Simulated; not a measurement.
# Barriers and T(E) in SiC/AlN/NbC, part 5 of 5

Is SiC/AlN/NbC a contact for electrons or for holes? The semiconductor is SiC zinc blende(111), undoped, with its far face capped by hydrogen, and the metal is NbC rock salt(111), with AlN wurtzite(0001) between them (whole bilayers). After relaxation the nearest pair at the metal is Nb–Al at 2.98 Å, at a slant. The common net has a side of 3.114 Å, which strains the semiconductor by +0.5 %, the layer between by -0.5 % and the metal by -2.1 %, against typed lattice constants near PBE's. The first steps treat the bulk crystals alone.

PBE DFT, plane waves, PAW files (the session's first sound run).

So far, transmission at the Fermi level (a spin, zone mean): step 5 (T(E) from the semiconductor into the metal, atomic planes …) 2.0e-5; step 6 (36 atoms, atomic planes in the barrier 8, gap between the …) 3.1e-6. Also channels of the lower lead: step 5 0.0278.

### 9. The first cell with another functional

This step: PBEsol DFT, plane waves, PAW files; ballistic transmission by layer matching between semi-infinite leads.

System of this step: SiC/AlN/NbC. The cell holds 32 atoms: 13 C, 7 Si, 2 N, 2 Al, 7 Nb and 1 H. Its edges and angles: a = 3.114 Å, b = 3.114 Å, c = 53.950 Å, α = 90.0°, β = 90.0°, γ = 120.0°. Regions: left electrode, 14 atoms (7 C and 7 Si); barrier, 4 atoms (2 N and 2 Al); right electrode, 13 atoms (7 Nb and 6 C). Vacuum lies along c.

The first cell is run again with another functional of like gap, which tests the alignment more than the gap.

Contents of input.yaml:

```yaml
crystal:
  lattice:
    - [3.114, 0.0, 0.0]
    - [-1.557, 2.6968031074, 0.0]
    - [0.0, 0.0, 53.9499600916]
  atoms:
    - { symbol: C, position: [0.66666667, 0.33333333, 0.1501391287] }
    - { symbol: Si, position: [0.0, 0.0, 0.1617902084] }
    - { symbol: C, position: [0.0, 0.0, 0.1969592589] }
    - { symbol: Si, position: [0.33333333, 0.66666667, 0.2086103386] }
    - { symbol: C, position: [0.33333333, 0.66666667, 0.2437793891] }
    - { symbol: Si, position: [0.66666667, 0.33333333, 0.2554304688] }
    - { symbol: C, position: [0.66666667, 0.33333333, 0.2905995193] }
    - { symbol: Si, position: [0.0, 0.0, 0.302250599] }
    - { symbol: C, position: [0.0, 0.0, 0.3374196495] }
    - { symbol: Si, position: [0.33333333, 0.66666667, 0.3490707292] }
    - { symbol: C, position: [0.33333333, 0.66666667, 0.3842397797] }
    - { symbol: Si, position: [0.66666667, 0.33333333, 0.3958908594] }
    - { symbol: C, position: [0.66666667, 0.33333333, 0.4313933467] }
    - { symbol: Si, position: [0.0, 0.0, 0.4420238568] }
    - { symbol: "N", position: [0.0, 0.0, 0.475780914] }
    - { symbol: Al, position: [0.33333333, 0.66666667, 0.4879488988] }
    - { symbol: "N", position: [0.33333333, 0.66666667, 0.5227260976] }
    - { symbol: Al, position: [0.0, 0.0, 0.5354882817] }
    - { symbol: Nb, position: [0.33333333, 0.66666667, 0.5795416543] }
    - { symbol: C, position: [0.66666667, 0.33333333, 0.6023036391] }
    - { symbol: Nb, position: [0.0, 0.0, 0.6271174877] }
    - { symbol: C, position: [0.33333333, 0.66666667, 0.6514307525] }
    - { symbol: Nb, position: [0.66666667, 0.33333333, 0.6757440173] }
    - { symbol: C, position: [0.0, 0.0, 0.7000572821] }
    - { symbol: Nb, position: [0.33333333, 0.66666667, 0.7243705469] }
    - { symbol: C, position: [0.66666667, 0.33333333, 0.7486838117] }
    - { symbol: Nb, position: [0.0, 0.0, 0.7729970765] }
    - { symbol: C, position: [0.33333333, 0.66666667, 0.7973103413] }
    - { symbol: Nb, position: [0.66666667, 0.33333333, 0.8216236061] }
    - { symbol: C, position: [0.0, 0.0, 0.8459368709] }
    - { symbol: Nb, position: [0.33333333, 0.66666667, 0.8702501357] }
    - { symbol: H, position: [0.66666667, 0.33333333, 0.1297498643] }
kpoints:
  mp_grid: { grid: [12, 12, 1] }
scf:
  occupations: { method: fermi_dirac, width: 0.1 }
  max_iter: 150
hamiltonian:
  xc: pbesol
efield:
  axis: 3
  dipole_correction: true
output:
  transmission:
    kmesh: [18, 18]
    e_range: [-2.5, 2.5]
    de: 0.05
    leads: [[5, 7], [24, 26]]
  dos: { projected: true, e_range: [-6, 5], de: 0.05 }
  write_potential: true
  write_density: true
  volumetric_format: npy
```

The run is started by

```console
> dft run input.yaml --threads 4 --pin off --max-ram 10240MiB --backend cpu --events-out ev --progress --plain --runs-dir out
```

Numbers of over 12 decimals in the logs are rounded to 6 here.

Log:

```text
[...]
Crystal: 32 atoms, lattice volume = 453.063 Å³
Basis set: ecut = 420 eV, 8785 PW (Γ)
Bands: 126, of which v1, the nominal top of the filled ones, is band 94 counted from 1 (93 counted from 0)
Symmetry: 6 space group operations
[...]
k-points: 19 of 144 (time reversal used)
[...]
SCF iter   1: F=—  HF=-40862.907014 eV  |F-HF|=—  |Δ(HF+E_count)|=         —  Δρ=9.59e-3  dr2=1.53e1  ethr=1.77e-3  p=-0.077 e·Å  D=-3.06e-2 V/Å  ΔV_dip=1.65 eV  dr2_dipole=9.85e0  V_vac-E_F(+/−)=4.68/3.03 eV  ⟨swp⟩=10.4  Hψ=13177  notcnv=0  defer=72
[...]
SCF iter  19: F=-40862.583131 eV  HF=-40862.583131 eV  |F-HF|=6.53e-8  |Δ(HF+E_count)|=   6.75e-9  Δρ=1.28e-6  dr2=6.14e-8  ethr=5.32e-11  p=-0.086 e·Å  D=-3.44e-2 V/Å  ΔV_dip=1.85 eV  dr2_dipole=2.19e-8  V_vac-E_F(+/−)=4.68/2.84 eV  ⟨swp⟩=21.8  Hψ=11265  notcnv=0
[...]
SCF 1 converged in 19 iterations: F = -40862.583131 eV  dr2 = 6.14e-8
[...]
transmission: 174 of 1739 steps passed
transmission: 350 of 1739 steps passed
[...]
transmission: 1739 of 1739 steps passed
[...]
SCF converged after 19 iterations
Free energy (F): -40862.583131 eV
[...]
Internal energy: -40862.363547 eV  (E = F + TS)
E sigma→0 (E₀):  -40862.473339 eV
Entropy (-TS):   -0.219584 eV (-6.862 meV/atom)
Fermi energy:    9.845589 eV
Dipole field:    D = -0.034251 V/Å  (p = -0.085758 e·Å, saw-weighted, corrected)
Work function:   Φ+ = 4.6734 eV (in doubt: plateau slope 9.0e-2 eV/Å)   Φ− = 2.8390 eV
[...]
--- Band table (eV; the first three rows and the last of 19) ---
  k-point 0: bands = [... 90 lower, 8.7694, 8.7694, 9.3666, 9.3666, 9.3881, 9.7581, 9.7581, 9.9149, ... 28 higher]
  k-point 1: bands = [... 90 lower, 8.5918, 8.9543, 9.0218, 9.2993, 9.3985, 9.5912, 9.9472, 9.9705, ... 28 higher]
  k-point 2: bands = [... 90 lower, 8.3770, 8.8245, 9.0940, 9.4217, 9.4325, 9.7808, 9.8853, 10.2046, ... 28 higher]
  k-point 18: bands = [... 90 lower, 9.2051, 9.4118, 10.7799, 10.8368, 10.8578, 11.0604, 11.2695, 11.3385, ... 28 higher]
--- Transmission ---
  basis      : 73 plane waves across, 47 finite elements along
  points     : 37, standing for a mesh of 18 x 18
[...]
channels       : 2.777778e-2 a spin
[...]
slowest decay  : 0.0640 /Å at (0.4444, 0.0556)
[...]
channels       : 1.129630e0 a spin
[...]
slowest decay  : 0.0995 /Å at (0.3333, 0.2778)
  junction   : crystal 0 to crystal 1, 16.94 to 38.95 Å
    transmission   : 2.336761e-5 a spin
[...]
```

It took 2.9 min on 4 threads of Arm Neoverse V2, shared host; peak memory 2.2 GiB.

This step gave:

```
free energy                                         : -40862.5831 eV
Fermi energy                                        : 9.846 eV
transmission at the Fermi level (a spin, zone mean) : 2.34e-5
potential step in the lower lead                    : 127.7 meV
potential step in the upper lead                    : 13.6 meV
```

One spin. The transmission, zone mean by energy, zero at the Fermi level:

```tsv
energy (eV)	transmission, zone mean
-2.400	0.00464
-2.200	0.00509
-2.000	0.00865
-1.800	0.00672
-1.600	0.00504
-1.400	0
-1.200	0
-1.000	0
-0.800	0
-0.600	0
-0.400	0
-0.200	0
0.000	2.3e-5
0.200	5.6e-5
0.400	6.7e-4
0.600	0.00294
0.800	0.0736
1.000	0.0213
1.200	0.0180
1.400	0.0223
1.600	0.0426
1.800	0.0620
2.000	0.101
2.100	0.120
2.200	0.114
2.350	0.122
2.400	0.107
```

One spin. Open channels, zone mean against energy, zero at the Fermi level:

```tsv
energy (eV)	lower lead	upper lead
-2.400	0.972	0.593
-2.200	0.694	0.444
-2.000	0.472	0.370
-1.800	0.306	0.370
-1.600	0.157	0.349
-1.400	0.00309	0.543
-1.200	0	0.620
-1.000	0	0.787
-0.800	0	0.917
-0.600	0	0.892
-0.400	0	1.08
-0.200	0	1.15
0.000	0.0278	1.13
0.200	0.0648	1.31
0.400	0.120	1.36
0.600	0.176	1.38
0.800	0.213	1.51
1.000	0.306	1.75
1.200	0.343	1.71
1.400	0.398	1.64
1.600	0.491	1.77
1.800	0.565	1.95
2.000	0.602	2.18
2.200	0.713	1.85
2.400	0.861	1.64
```

Transmission over k1 and k2. At 0.0000 eV from the Fermi level.

Values in units of 1e-4, 12 rows by 16 columns, each cell a mean:
```
0.9 6.1 0.0 0.0 0.0 0.0 0.0 0.0 6.9 0.0 0.0 0.0 0.0 0.0 0.0 0.0
0.0 0.0 0.0 0.0 0.0 0.0 0.0 0.0 0.0 0.0 0.0 0.0 0.0 0.0 0.0 0.0
0.0 0.0 0.0 0.0 0.0 0.0 0.0 0.0 0.0 0.0 0.0 0.0 0.0 0.0 0.0 0.0
0.0 0.0 0.0 0.0 0.0 0.0 0.0 0.0 0.0 0.0 0.0 0.0 0.0 0.0 0.0 0.0
0.0 0.0 0.0 0.0 0.0 0.0 0.0 0.0 0.0 0.0 0.0 0.0 0.0 0.0 0.0 0.0
1.9 6.1 0.0 0.0 0.0 0.0 0.0 0.0 0.0 0.0 0.0 0.0 0.0 0.0 0.0 6.9
0.0 0.0 0.0 0.0 0.0 0.0 0.0 0.0 0.0 0.0 0.0 0.0 0.0 0.0 0.0 0.0
0.0 0.0 0.0 0.0 0.0 0.0 0.0 0.0 0.0 0.0 0.0 0.0 0.0 0.0 0.0 0.0
0.0 0.0 0.0 0.0 0.0 0.0 0.0 0.0 0.0 0.0 0.0 0.0 0.0 0.0 0.0 0.0
0.0 0.0 0.0 0.0 0.0 0.0 0.0 0.0 0.0 0.0 0.0 0.0 0.0 0.0 0.0 0.0
0.0 0.0 0.0 0.0 0.0 0.0 0.0 0.0 3.5 0.0 0.0 0.0 0.0 0.0 0.0 3.5
1.1 0.0 0.0 0.0 0.0 0.0 0.0 0.0 4.5 0.0 0.0 0.0 0.0 0.0 0.0 3.5
```
Columns: k1 (b1) from -0.5 to 0.444; rows upwards: k2 (b2) from -0.5 to 0.444.

Projected DOS an atom over height of the atomic layer and energy from the Fermi level. Layers: H C Si C Si C Si C Si C Si C Si C Si N Al N Al Nb C Nb C Nb C Nb C Nb C Nb C Nb; projections on atoms miss part of the total, and the computed bands can run out at the top of the range; a column is the mean of 2 neighbouring layers, the last of those left over.

Ten even steps from '0' (0.00 states/eV) to '9' (1.68 states/eV), each cell a mean:
```
0100000003100001
0111111103111112
1211112112222122
0122211222588865
0000111113543454
0010111114555555
0000000003444447
0000000003323334
0000000004233323
0000000002122213
0000000002121216
0000000001111115
0000000001001113
1000000003111111
1122110016100000
2333321000011111
1332332011122223
1323233132433346
1333333233999996
1232233332776764
2222222431322232
2122222431222221
```
Columns: height of the atomic layer (Å) from 7.55 to 46.3 (not evenly spaced); rows upwards: energy from the Fermi level (eV) from -6 to 5.

The semiconductor's channels close between -1.40 and -0.15 eV. In the worse lead the potential repeats within 128 meV, which the program flags as too much for a lead, so a field runs through the lead, as a polar stacking gives, or the lead is short. At one or more of this run's solves the program warned of density in the dipole ramp over its bound, where dipole, forces and levels can be off.

### 10. The same cell, other settings

This step: PBE DFT, plane waves, PAW files; ballistic transmission by layer matching between semi-infinite leads; changed: output.transmission.leads = [[0, 16], [1, 31]].

The setting was drawn as a possible misstep, on purpose. Where the input is shown as a difference, that is against the step before, not the twin.

Changes to input.yaml since step 9:

```diff
@@ -44,3 +44,3 @@
 hamiltonian:
-  xc: pbesol
+  xc: pbe
 efield:
@@ -53,3 +53,3 @@
     de: 0.05
-    leads: [[5, 7], [24, 26]]
+    leads: [[0, 16], [1, 31]]
   dos: { projected: true, e_range: [-6, 5], de: 0.05 }
```

Log:

```text
Error: inconsistent input (output.transmission.leads, crystal): the sites of the lead [0, 16] differ in their species, or no multiple of their step up to half the cell repeats the moments and Hubbard potentials there.
List the leads and leave barriers out. Name each by two sites of one ion a step apart, counted from 0. A search, which can't tell a lead from a barrier or a film with its gap, finds:
  [5, 7]  C1Si1, period 2.5259 Å from a height of 14.41 Å
  [24, 26]  Nb1C1, period 2.6234 Å from a height of 38.95 Å
```

It took 0.07 s on 4 threads; peak memory 0.094 GiB.

The input was rejected at the start.

The program's message: “Error: inconsistent input (output.transmission.leads, crystal): the sites of the lead [0, 16] differ in their species, or no multiple of their step up to half the cell repeats the moments and Hubbard …”

The change that led to it: output.transmission.leads = [[0, 16], [1, 31]].

### 11. Results

```json
{
  "valence edge of the semiconductor lead against the Fermi level, 4 planes": "-1.55 eV",
  "conduction edge of the semiconductor lead against the Fermi level, 4 planes": "-0.15 eV",
  "valence edge of the semiconductor lead against the Fermi level, 8 planes": "-1.50 eV",
  "conduction edge of the semiconductor lead against the Fermi level, 8 planes": "-0.15 eV",
  "valence edge of the semiconductor lead against the Fermi level, 12 planes": "-1.50 eV",
  "conduction edge of the semiconductor lead against the Fermi level, 12 planes": "-0.15 eV",
  "valence edge of the semiconductor lead against the Fermi level, PBEsol": "-1.40 eV",
  "conduction edge of the semiconductor lead against the Fermi level, PBEsol": "-0.15 eV"
}
```

What this shows: The metal's Fermi level lies inside the conduction band of the semiconductor (edges at -1.55 and -0.15 eV), so no Schottky barrier is left for electrons in the semiconductor, and the layer between limits the current. The edges are read from the typed mesh and energy grid, to 0.05 eV at best; the semiconductor's potential still steps by 127 meV a period, so they depend on where the lead is cut. Adding 8 atomic planes to the layer under the metal moves the conduction edge by +0.00 eV, about one grid step or less. PBEsol moves the edges to -1.40 and -0.15 eV, 1.25 eV apart on the grid against 1.40 eV. The semiconductor is undoped and only a few nanometres thick, with its far face capped by hydrogen. A semilocal functional narrows gaps, and the two barriers add up to the gap, so their sum is too small. No spin-orbit coupling, phonons, disorder or image charges enter; the interfaces are ordered, one cell wide and lattice-matched by strain. Semilocal gaps are too small, which can bring a band edge of the barrier nearer to the Fermi level than it is.

[Logs are printed without paths, hosts, clocks, repeated set-up lines and the standing remarks that a program may print on its own settings, such as how far it seeks lower states.]

[Hosts, paths, dates, database ids (printed as entryN), source tags and the programs' standing remarks are cut or masked in the printed files.]
